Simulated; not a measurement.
# C on Ca(100): change of the work function, part 2 of 6

Aim: the work function of Ca(100) at several coverages of C (bridge site), and the dipole that each adsorbate carries.

Plane-wave DFT, PBE, built-in PAW.

So far, work function, upper face (eV): step 2 (the clean slab) 2.75.

In doubt: Bader basins on short bonds can need a finer grid, which would bear on Bader charges.

### Step 3. The covered slab, k-mesh 3×3×1, coverage 0.111 ML

System of this step: Ca36C (C/Ca(100)). The cell holds 37 atoms: 36 Ca and 1 C. Its edges and angles: a = 11.837 Å, b = 11.837 Å, c = 27.711 Å, α = 90.0°, β = 90.0°, γ = 90.0°. Vacuum lies along c.

The clean slab as it ended is repeated in the plane and the adsorbate is set on one face; the cell's size fixes the coverage, and the k-mesh shrinks with it to keep the sampling density about even. Adsorbate and upper layers relax, since the dipole depends on the height.

Contents of input.yaml:

```yaml
crystal:
  lattice:
    - [11.836967517, 0.0, 0.0]
    - [0.0, 11.836967517, 0.0]
    - [0.0, 0.0, 27.7111661143]
  atoms:
    - { symbol: Ca, position: [0.1666666667, 0.1666666667, 0.3247788261] }
    - { symbol: Ca, position: [0.0, 0.0, 0.4254602622] }
    - { symbol: Ca, position: [0.1666666667, 0.1666666667, 0.5233818496] }
    - { symbol: Ca, position: [0.0, 0.0, 0.6186406382] }
    - { symbol: Ca, position: [0.1666666667, 0.5, 0.3247788261] }
    - { symbol: Ca, position: [0.0, 0.3333333333, 0.4254602622] }
    - { symbol: Ca, position: [0.1666666667, 0.5, 0.5233818496] }
    - { symbol: Ca, position: [0.0, 0.3333333333, 0.6186406382] }
    - { symbol: Ca, position: [0.1666666667, 0.8333333333, 0.3247788261] }
    - { symbol: Ca, position: [0.0, 0.6666666667, 0.4254602622] }
    - { symbol: Ca, position: [0.1666666667, 0.8333333333, 0.5233818496] }
    - { symbol: Ca, position: [0.0, 0.6666666667, 0.6186406382] }
    - { symbol: Ca, position: [0.5, 0.1666666667, 0.3247788261] }
    - { symbol: Ca, position: [0.3333333333, 0.0, 0.4254602622] }
    - { symbol: Ca, position: [0.5, 0.1666666667, 0.5233818496] }
    - { symbol: Ca, position: [0.3333333333, 0.0, 0.6186406382] }
    - { symbol: Ca, position: [0.5, 0.5, 0.3247788261] }
    - { symbol: Ca, position: [0.3333333333, 0.3333333333, 0.4254602622] }
    - { symbol: Ca, position: [0.5, 0.5, 0.5233818496] }
    - { symbol: Ca, position: [0.3333333333, 0.3333333333, 0.6186406382] }
    - { symbol: Ca, position: [0.5, 0.8333333333, 0.3247788261] }
    - { symbol: Ca, position: [0.3333333333, 0.6666666667, 0.4254602622] }
    - { symbol: Ca, position: [0.5, 0.8333333333, 0.5233818496] }
    - { symbol: Ca, position: [0.3333333333, 0.6666666667, 0.6186406382] }
    - { symbol: Ca, position: [0.8333333333, 0.1666666667, 0.3247788261] }
    - { symbol: Ca, position: [0.6666666667, 0.0, 0.4254602622] }
    - { symbol: Ca, position: [0.8333333333, 0.1666666667, 0.5233818496] }
    - { symbol: Ca, position: [0.6666666667, 0.0, 0.6186406382] }
    - { symbol: Ca, position: [0.8333333333, 0.5, 0.3247788261] }
    - { symbol: Ca, position: [0.6666666667, 0.3333333333, 0.4254602622] }
    - { symbol: Ca, position: [0.8333333333, 0.5, 0.5233818496] }
    - { symbol: Ca, position: [0.6666666667, 0.3333333333, 0.6186406382] }
    - { symbol: Ca, position: [0.8333333333, 0.8333333333, 0.3247788261] }
    - { symbol: Ca, position: [0.6666666667, 0.6666666667, 0.4254602622] }
    - { symbol: Ca, position: [0.8333333333, 0.8333333333, 0.5233818496] }
    - { symbol: Ca, position: [0.6666666667, 0.6666666667, 0.6186406382] }
    - { symbol: C, position: [0.1666666667, 0.0, 0.6752211739] }
kpoints:
  mp_grid: { grid: [3, 3, 1] }
hamiltonian:
  xc: pbe
scf:
  occupations: { method: fermi_dirac, width: 0.1 }
  convergence: { dr2_threshold: 1.0e-08 }
efield:
  axis: 3
  dipole_correction: true
  ramp_position: 0.97
  ramp_width: 0.06
relax:
  f_tol: 0.02
  max_steps: 60
  constraints:
    - { sites: [0, 1, 4, 5, 8, 9, 12, 13, 16, 17, 20, 21, 24, 25, 28, 29, 32, 33] }
output:
  bader: true
  write_potential: true
  write_density: true
  volumetric_format: npy
```

Command:

```sh
$ dft run input.yaml --threads 8 --pin off --max-ram 12288MiB --backend cpu --events-out ev --progress --plain --runs-dir out
```

Numbers of over 12 decimals in the logs are rounded to 6 here.

The program printed:

```text
[...]
Crystal: 37 atoms, lattice volume = 3882.717 Å³
Basis set: ecut = 420 eV, 75797 PW (Γ), exchange–correlation on 160×160×384 points (8 copies of the dense FFT grid, shifted against one another)
Bands: 219, of which v1, the nominal top of the filled ones, is band 182 counted from 1 (181 counted from 0)
Symmetry: 4 space group operations
[...]
k-points: 4 of 9
[...]
SCF iter   1: F=—  HF=-65646.369372 eV  |F-HF|=—  |Δ(HF+E_count)|=         —  Δρ=4.65e-3  dr2=7.50e0  ethr=1.77e-3  p=-0.422 e·Å  D=-1.97e-2 V/Å  ΔV_dip=0.55 eV  dr2_dipole=5.30e-5  V_vac-E_F(+/−)=3.18/2.63 eV  ⟨swp⟩=29.0  Hψ=5879  notcnv=0
[...]
SCF iter  13: F=-65646.104733 eV  HF=-65646.104733 eV  |F-HF|=6.69e-10  |Δ(HF+E_count)|=   8.16e-9  Δρ=1.12e-7  dr2=9.69e-10  ethr=1.00e-12  p=-0.352 e·Å  D=-1.64e-2 V/Å  ΔV_dip=0.46 eV  dr2_dipole=4.72e-14  V_vac-E_F(+/−)=3.25/2.80 eV  ⟨swp⟩=52.0  Hψ=13985  notcnv=2
SCF 1 converged in 13 iterations: F = -65646.104733 eV  dr2 = 9.69e-10
[...]
relax step   1: F+E_penalty+E_count = -65646.10473284 eV  Δ(F+E_penalty+E_count) = +0.000e0 eV  max|allowed force component| = 1.502e0 eV/Å  Δτ_max = 0.0000 Å  (13 SCF iters, accepted)
[...]
SCF iter  13: F=-65646.447319 eV  HF=-65646.447319 eV  |F-HF|=2.62e-10  |Δ(HF+E_count)|=   7.33e-9  Δρ=1.60e-7  dr2=2.65e-9  ethr=2.75e-12  p=-0.306 e·Å  D=-1.42e-2 V/Å  ΔV_dip=0.39 eV  dr2_dipole=1.39e-10  V_vac-E_F(+/−)=3.19/2.80 eV  ⟨swp⟩=11.8  Hψ=5060  notcnv=0
SCF 2 converged in 13 iterations: F = -65646.447319 eV  dr2 = 2.65e-9
relax step   2: F+E_penalty+E_count = -65646.44731896 eV  Δ(F+E_penalty+E_count) = -3.426e-1 eV  max|allowed force component| = 7.722e-1 eV/Å  Δτ_max = 0.1948 Å  (13 SCF iters, accepted)
[...]
SCF iter   1: F=—  HF=-65646.666457 eV  |F-HF|=—  |Δ(HF+E_count)|=         —  Δρ=2.86e-3  dr2=1.50e0  ethr=1.36e-4  p=-0.306 e·Å  D=-1.42e-2 V/Å  ΔV_dip=0.39 eV  dr2_dipole=1.61e-1  V_vac-E_F(+/−)=3.20/2.81 eV  ⟨swp⟩=1.5  Hψ=2220  notcnv=0
[...]
eigensolver tolerance schedule calibrated: the retry pair's looser diagonalisation under-reported the residual by θ = 0.67 (0.49/decade); ethr = c·dr2/N_el runs at the constant in force after the calibration composes with the one it found (an armed cap, an earlier calibration), c = 4.1e-3
[...]
SCF iter   2: F=—  HF=-65646.590101 eV  |F-HF|=—  |Δ(HF+E_count)|=   7.64e-2  Δρ=8.38e-4  dr2=1.05e-1  ethr=1.69e-5  p=-0.284 e·Å  D=-1.32e-2 V/Å  ΔV_dip=0.37 eV  dr2_dipole=1.38e-2  V_vac-E_F(+/−)=3.16/2.80 eV  ⟨swp⟩=3.8  Hψ=1676  notcnv=0
[...]
SCF iter   9: F=-65646.595102 eV  HF=-65646.595102 eV  |F-HF|=1.22e-8  |Δ(HF+E_count)|=   2.69e-8  Δρ=2.07e-7  dr2=3.90e-9  ethr=1.00e-12  p=-0.251 e·Å  D=-1.17e-2 V/Å  ΔV_dip=0.32 eV  dr2_dipole=4.05e-10  V_vac-E_F(+/−)=3.12/2.80 eV  ⟨swp⟩=19.8  Hψ=8423  notcnv=0
SCF 3 converged in 9 iterations: F = -65646.595102 eV  dr2 = 3.90e-9
relax step   3: F+E_penalty+E_count = -65646.59510205 eV  Δ(F+E_penalty+E_count) = -1.478e-1 eV  max|allowed force component| = 4.277e-1 eV/Å  Δτ_max = 0.1949 Å  (9 SCF iters, accepted)
[... from here on, the SCF cycles and remarks between the steps are left out ...]
relax step   4: F+E_penalty+E_count = -65646.73097943 eV  Δ(F+E_penalty+E_count) = -1.359e-1 eV  max|allowed force component| = 5.081e-1 eV/Å  Δτ_max = 0.1952 Å  (10 SCF iters, accepted)
relax step   5: F+E_penalty+E_count = -65646.87805198 eV  Δ(F+E_penalty+E_count) = -1.471e-1 eV  max|allowed force component| = 6.318e-1 eV/Å  Δτ_max = 0.1951 Å  (10 SCF iters, accepted)
relax step   6: F+E_penalty+E_count = -65647.05917462 eV  Δ(F+E_penalty+E_count) = -1.811e-1 eV  max|allowed force component| = 8.208e-1 eV/Å  Δτ_max = 0.1957 Å  (10 SCF iters, accepted)
relax step   7: F+E_penalty+E_count = -65647.29308203 eV  Δ(F+E_penalty+E_count) = -2.339e-1 eV  max|allowed force component| = 1.074e0 eV/Å  Δτ_max = 0.1966 Å  (9 SCF iters, accepted)
relax step   8: F+E_penalty+E_count = -65647.58971261 eV  Δ(F+E_penalty+E_count) = -2.966e-1 eV  max|allowed force component| = 1.354e0 eV/Å  Δτ_max = 0.1950 Å  (9 SCF iters, accepted)
relax step   9: F+E_penalty+E_count = -65647.94762321 eV  Δ(F+E_penalty+E_count) = -3.579e-1 eV  max|allowed force component| = 1.563e0 eV/Å  Δτ_max = 0.1950 Å  (9 SCF iters, accepted)
relax step  10: F+E_penalty+E_count = -65648.35372975 eV  Δ(F+E_penalty+E_count) = -4.061e-1 eV  max|allowed force component| = 1.530e0 eV/Å  Δτ_max = 0.1948 Å  (9 SCF iters, accepted)
relax step  11: F+E_penalty+E_count = -65648.70675233 eV  Δ(F+E_penalty+E_count) = -3.530e-1 eV  max|allowed force component| = 1.054e0 eV/Å  Δτ_max = 0.1937 Å  (9 SCF iters, accepted)
relax step  12: F+E_penalty+E_count = -65648.87983107 eV  Δ(F+E_penalty+E_count) = -1.731e-1 eV  max|allowed force component| = 7.320e-1 eV/Å  Δτ_max = 0.2000 Å  (10 SCF iters, accepted)
relax step  13: F+E_penalty+E_count = -65649.00109784 eV  Δ(F+E_penalty+E_count) = -1.213e-1 eV  max|allowed force component| = 3.399e-1 eV/Å  Δτ_max = 0.2000 Å  (9 SCF iters, accepted)
relax step  14: F+E_penalty+E_count = -65649.05697847 eV  Δ(F+E_penalty+E_count) = -5.588e-2 eV  max|allowed force component| = 8.669e-2 eV/Å  Δτ_max = 0.2000 Å  (9 SCF iters, accepted)
relax step  15: F+E_penalty+E_count = -65649.06396667 eV  Δ(F+E_penalty+E_count) = -6.988e-3 eV  max|allowed force component| = 7.282e-2 eV/Å  Δτ_max = 0.1763 Å  (9 SCF iters, accepted)
relax step  16: F+E_penalty+E_count = -65649.06512282 eV  Δ(F+E_penalty+E_count) = -1.156e-3 eV  max|allowed force component| = 1.267e-1 eV/Å  Δτ_max = 0.0232 Å  (9 SCF iters, accepted)
SCF iter   1: F=—  HF=-65649.066724 eV  |F-HF|=—  |Δ(HF+E_count)|=         —  Δρ=2.56e-4  dr2=6.76e-3  ethr=1.42e-5  p=0.027 e·Å  D=1.27e-3 V/Å  ΔV_dip=-0.04 eV  dr2_dipole=6.50e-5  V_vac-E_F(+/−)=2.75/2.79 eV  ⟨swp⟩=3.0  Hψ=1397  notcnv=0
[...]
SCF iter   7: F=-65649.066675 eV  HF=-65649.066675 eV  |F-HF|=3.23e-9  |Δ(HF+E_count)|=   5.08e-8  Δρ=2.49e-7  dr2=6.08e-9  ethr=2.75e-12  p=0.027 e·Å  D=1.26e-3 V/Å  ΔV_dip=-0.03 eV  dr2_dipole=1.45e-11  V_vac-E_F(+/−)=2.75/2.79 eV  ⟨swp⟩=11.2  Hψ=7312  notcnv=0
SCF 17 converged in 7 iterations: F = -65649.066675 eV  dr2 = 6.08e-9
relax step  17: F+E_penalty+E_count = -65649.06667513 eV  Δ(F+E_penalty+E_count) = -1.552e-3 eV  max|allowed force component| = 1.705e-2 eV/Å  Δτ_max = 0.0172 Å  (7 SCF iters, accepted)
NSCF: frozen V_eff on 4 k-points
[...]
SCF converged after 7 iterations
Free energy (F): -65649.066675 eV
[...]
Internal energy: -65647.630052 eV  (E = F + TS)
E sigma→0 (E₀):  -65648.348364 eV
Entropy (-TS):   -1.436623 eV (-38.828 meV/atom)
Fermi energy:    0.364529 eV
Dipole field:    D = 0.001262 V/Å  (p = 0.027088 e·Å, saw-weighted, corrected)
Work function:   Φ+ = 2.7519 eV   Φ− = 2.7869 eV
[...]
--- Forces (eV/Å), atoms counted from 1 ---
  atom   1  Ca     0.00000000    -0.00386812     0.14071841
  atom   2  Ca    -0.03819126     0.00000000    -0.17196853
  atom   3  Ca     0.00000000     0.00203377    -0.00502797
  atom   4  Ca     0.00149321     0.00000000    -0.00567586
  atom   5  Ca     0.00000000     0.00000000     0.13509961
  atom   6  Ca     0.01398130    -0.00005976    -0.10478764
  atom   7  Ca     0.00000000     0.00000000     0.00047081
  atom   8  Ca     0.00009139     0.00019432    -0.00060490
  atom   9  Ca     0.00000000     0.00386812     0.14071841
  atom  10  Ca     0.01398130     0.00005976    -0.10478764
  atom  11  Ca     0.00000000    -0.00203377    -0.00502797
  atom  12  Ca     0.00009139    -0.00019432    -0.00060490
  atom  13  Ca     0.00916004     0.00099211     0.12819886
  atom  14  Ca     0.03819126     0.00000000    -0.17196853
  atom  15  Ca    -0.00218169    -0.00098342     0.00036149
  atom  16  Ca    -0.00149321     0.00000000    -0.00567586
  atom  17  Ca     0.00053985     0.00000000     0.12232674
  atom  18  Ca    -0.01398130    -0.00005976    -0.10478764
  atom  19  Ca    -0.00060547     0.00000000    -0.00043372
  atom  20  Ca    -0.00009139     0.00019432    -0.00060490
  atom  21  Ca     0.00916004    -0.00099211     0.12819886
  atom  22  Ca    -0.01398130     0.00005976    -0.10478764
  atom  23  Ca    -0.00218169     0.00098342     0.00036149
  atom  24  Ca    -0.00009139    -0.00019432    -0.00060490
  atom  25  Ca    -0.00916004     0.00099211     0.12819886
  atom  26  Ca     0.00000000     0.00000000    -0.11669052
  atom  27  Ca     0.00218169    -0.00098342     0.00036149
  atom  28  Ca     0.00000000     0.00000000     0.00294610
  atom  29  Ca    -0.00053985     0.00000000     0.12232674
  atom  30  Ca     0.00000000     0.01251615    -0.14678274
  atom  31  Ca     0.00060547     0.00000000    -0.00043372
  atom  32  Ca     0.00000000    -0.00237623     0.00106296
  atom  33  Ca    -0.00916004    -0.00099211     0.12819886
  atom  34  Ca     0.00000000    -0.01251615    -0.14678274
  atom  35  Ca     0.00218169     0.00098342     0.00036149
  atom  36  Ca     0.00000000     0.00237623     0.00106296
  atom  37  C      0.00000000     0.00000000     0.01704946
  max |Σ_I F_I| component: 1.47e-5 eV/Å
--- Band table (eV) ---
  k-point 0: bands = [... 178 lower, 0.2484, 0.2611, 0.3321, 0.3429, 0.3744, 0.4148, 0.4784, 0.5561, ... 33 higher]
  k-point 1: bands = [... 178 lower, 0.3057, 0.3167, 0.3753, 0.3763, 0.4154, 0.4315, 0.5357, 0.5363, ... 33 higher]
  k-point 2: bands = [... 178 lower, 0.2927, 0.3433, 0.3660, 0.3697, 0.4199, 0.4463, 0.5312, 0.5430, ... 33 higher]
  k-point 3: bands = [... 178 lower, 0.1507, 0.2211, 0.2291, 0.2909, 0.3136, 0.3767, 0.4240, 0.4748, ... 33 higher]
--- Relaxed structure (17 steps of the walk, 17 accepted, 0 SCFs on fresh bases) ---
  F+E_penalty+E_count = -65649.06667513 eV   max|allowed force component| = 1.705e-2 eV/Å
  atoms:
    - { symbol: Ca, position: [0.166667, 0.1666666667, 0.3247788261] }
    - { symbol: Ca, position: [1.6666659794015235e-11, 0.0, 0.4254602622] }
    - { symbol: Ca, position: [0.166667, 0.160857, 0.528159] }
    - { symbol: Ca, position: [0.00430331, 0.0, 0.621736] }
    - { symbol: Ca, position: [0.166667, 0.5, 0.3247788261] }
    - { symbol: Ca, position: [1.6666659794015235e-11, 0.3333333333, 0.4254602622] }
    - { symbol: Ca, position: [0.166667, 0.5, 0.525032] }
    - { symbol: Ca, position: [-0.00318398, 0.338108, 0.621589] }
    - { symbol: Ca, position: [0.166667, 0.833333, 0.3247788261] }
    - { symbol: Ca, position: [1.6666659794015235e-11, 0.6666666667, 0.4254602622] }
    - { symbol: Ca, position: [0.166667, 0.839143, 0.528159] }
    - { symbol: Ca, position: [-0.00318398, 0.661892, 0.621589] }
    - { symbol: Ca, position: [0.500000, 0.1666666667, 0.3247788261] }
    - { symbol: Ca, position: [0.333333, 0.0, 0.4254602622] }
    - { symbol: Ca, position: [0.502906, 0.168245, 0.524139] }
    - { symbol: Ca, position: [0.329030, 0.0, 0.621736] }
    - { symbol: Ca, position: [0.500000, 0.5, 0.3247788261] }
    - { symbol: Ca, position: [0.333333, 0.3333333333, 0.4254602622] }
    - { symbol: Ca, position: [0.500517, 0.5, 0.524272] }
    - { symbol: Ca, position: [0.336517, 0.338108, 0.621589] }
    - { symbol: Ca, position: [0.500000, 0.833333, 0.3247788261] }
    - { symbol: Ca, position: [0.333333, 0.6666666667, 0.4254602622] }
    - { symbol: Ca, position: [0.502906, 0.831755, 0.524139] }
    - { symbol: Ca, position: [0.336517, 0.661892, 0.621589] }
    - { symbol: Ca, position: [0.833333, 0.1666666667, 0.3247788261] }
    - { symbol: Ca, position: [0.666667, 0.0, 0.4254602622] }
    - { symbol: Ca, position: [0.830427, 0.168245, 0.524139] }
    - { symbol: Ca, position: [0.666667, 0.0, 0.620684] }
    - { symbol: Ca, position: [0.833333, 0.5, 0.3247788261] }
    - { symbol: Ca, position: [0.666667, 0.3333333333, 0.4254602622] }
    - { symbol: Ca, position: [0.832816, 0.5, 0.524272] }
    - { symbol: Ca, position: [0.666667, 0.334046, 0.620830] }
    - { symbol: Ca, position: [0.833333, 0.833333, 0.3247788261] }
    - { symbol: Ca, position: [0.666667, 0.6666666667, 0.4254602622] }
    - { symbol: Ca, position: [0.830427, 0.831755, 0.524139] }
    - { symbol: Ca, position: [0.666667, 0.665954, 0.620830] }
    - { symbol: C, position: [0.166667, 0.0, 0.576955] }
--- Bader charges: 37 sites ---
  site symbol  charge [e]  shift [e]
     0     Ca     -0.2337     0.0000
     1     Ca      0.0847     0.0000
     2     Ca      0.9960     0.0003
     3     Ca      0.8795     0.0005
     4     Ca     -0.2087     0.0000
     5     Ca      0.2645     0.0000
     6     Ca      0.2693     0.0000
     7     Ca     -0.3903     0.0000
     8     Ca     -0.2337     0.0000
     9     Ca      0.2645     0.0000
    10     Ca      0.9960     0.0003
    11     Ca     -0.3903     0.0000
    12     Ca     -0.2266     0.0000
    13     Ca      0.0847     0.0000
    14     Ca      0.0837     0.0000
    15     Ca      0.8795     0.0005
    16     Ca     -0.2368     0.0000
    17     Ca      0.2645     0.0000
    18     Ca      0.2978     0.0000
    19     Ca     -0.3902     0.0000
    20     Ca     -0.2266     0.0000
    21     Ca      0.2645     0.0000
    22     Ca      0.0837     0.0000
    23     Ca     -0.3903     0.0000
    24     Ca     -0.2266     0.0000
    25     Ca      0.3831     0.0000
    26     Ca      0.0837     0.0000
    27     Ca     -0.4723     0.0000
    28     Ca     -0.2367     0.0000
    29     Ca      0.2209     0.0000
    30     Ca      0.2978     0.0000
    31     Ca     -0.2569     0.0000
    32     Ca     -0.2267     0.0000
    33     Ca      0.2209     0.0000
    34     Ca      0.0837     0.0000
    35     Ca     -0.2569     0.0000
    36      C     -2.3998     0.0016
  estimated error of the sums over rays = 6.6e-4 e
```

Run time: 32 min. Hardware: 8 threads of Intel Xeon Platinum 8259CL at 2.50GHz (Skylake/Cascade Lake), shared host; peak memory 11 GiB; 4 h of CPU time.

Step by step:

| step | energy less that of the first step (eV) | largest force component (eV/Å) |
| --- | --- | --- |
| 1 | 0.0000 | 1.5016 |
| 2 | -0.3426 | 0.7722 |
| 3 | -0.4904 | 0.4277 |
| 4 | -0.6262 | 0.5081 |
| 5 | -0.7733 | 0.6318 |
| 6 | -0.9544 | 0.8208 |
| 7 | -1.1883 | 1.0737 |
| 8 | -1.4850 | 1.3545 |
| 9 | -1.8429 | 1.5634 |
| 10 | -2.2490 | 1.5297 |
| 11 | -2.6020 | 1.0540 |
| 12 | -2.7751 | 0.7320 |
| 13 | -2.8964 | 0.3399 |
| 14 | -2.9522 | 0.0867 |
| 15 | -2.9592 | 0.0728 |
| 16 | -2.9604 | 0.1267 |
| 17 | -2.9619 | 0.0170 |

Forces are held to the 4 operations that the run works with; a distortion that breaks them can't arise in this run.

The atoms that moved most (Å):

| atom | dx | dy | dz | length |
| --- | --- | --- | --- | --- |
| C37 | 0.000 | 0.000 | -2.723 | 2.723 |
| Ca3 | 0.000 | -0.069 | 0.132 | 0.149 |
| Ca11 | 0.000 | 0.069 | 0.132 | 0.149 |
| Ca12 | -0.038 | -0.057 | 0.082 | 0.106 |
| Ca24 | 0.038 | -0.057 | 0.082 | 0.106 |
| Ca8 | -0.038 | 0.057 | 0.082 | 0.106 |
| Ca20 | 0.038 | 0.057 | 0.082 | 0.106 |
| Ca16 | -0.051 | 0.000 | 0.086 | 0.100 |

Final coordinates:

```
Ca C
1.0
    11.83697    0.00000    0.00000
     0.00000   11.83697    0.00000
     0.00000    0.00000   27.71117
Ca C
36 1
Direct
  0.16667 0.16667 0.32478
  0.00000 0.00000 0.42546
  0.16667 0.16086 0.52816
  0.00430 0.00000 0.62174
  0.16667 0.50000 0.32478
  0.00000 0.33333 0.42546
  0.16667 0.50000 0.52503
  0.99682 0.33811 0.62159
  0.16667 0.83333 0.32478
  0.00000 0.66667 0.42546
  0.16667 0.83914 0.52816
  0.99682 0.66189 0.62159
  0.50000 0.16667 0.32478
  0.33333 0.00000 0.42546
  0.50291 0.16824 0.52414
  0.32903 0.00000 0.62174
  0.50000 0.50000 0.32478
  0.33333 0.33333 0.42546
  0.50052 0.50000 0.52427
  0.33652 0.33811 0.62159
  0.50000 0.83333 0.32478
  0.33333 0.66667 0.42546
  0.50291 0.83176 0.52414
  0.33652 0.66189 0.62159
  0.83333 0.16667 0.32478
  0.66667 0.00000 0.42546
  0.83043 0.16824 0.52414
  0.66667 0.00000 0.62068
  0.83333 0.50000 0.32478
  0.66667 0.33333 0.42546
  0.83282 0.50000 0.52427
  0.66667 0.33405 0.62083
  0.83333 0.83333 0.32478
  0.66667 0.66667 0.42546
  0.83043 0.83176 0.52414
  0.66667 0.66595 0.62083
  0.16667 0.00000 0.57695
```

Numbers from this step:

```yaml
energy_at_zero_smearing: -65648.3484 eV
work_function_upper_face: 2.752 eV
work_function_lower_face: 2.787 eV
dipole_along_the_normal: 0.02709 e·Å
step_between_the_vacuum_levels: -0.03498 eV
```

Running mean over 2.79 Å of the planar mean; the ramp of the sawtooth is left out. Table of electron's electrostatic potential energy less the Fermi level by z:

z (Å), electron's electrostatic potential energy less the Fermi level (eV) and a bar from the least value:
```
        4       2.78 ##############################
        5       2.75 ##############################
        6       2.55 #############################
        7       1.46 ########################
        8      -1.83 #######
        9      -3.00 ##
       10      -2.88 ##
       11      -2.77 ###
       12      -2.80 ###
       13      -2.89 ##
       14      -2.78 ###
       15      -2.95 ##
       16      -3.32 
       17      -3.12 #
       18      -2.31 #####
       19       0.87 #####################
       20       2.40 ############################
       21       2.69 ##############################
       22       2.74 ##############################
       23       2.75 ##############################
       24       2.75 ##############################
```

The relaxation took 17 steps and lowered the energy by 3.0 eV; the largest force on the free atoms ends at 0.017 eV/Å.

The covered face has 2.75 eV, +0.00 eV against the clean one; the bare back face has moved by +0.01 eV, a measure of how thin the slab is. The added atoms end 1.2 Å under the highest substrate atom on average, so this is no overlayer any more.

[end of part 2 of 6]

[Logs are printed without paths, hosts, clocks, repeated set-up lines and the standing remarks that a program may print on its own settings, such as how far it seeks lower states.]

[Hosts, paths, dates, database ids (printed as entryN), source tags and the programs' standing remarks are cut or masked in the printed files.]

[Maps of the electrostatic potential energy from the program leave out the sawtooth potential of an applied field or a dipole correction, so their vacuum need not be flat; planar profiles and work functions include it.]
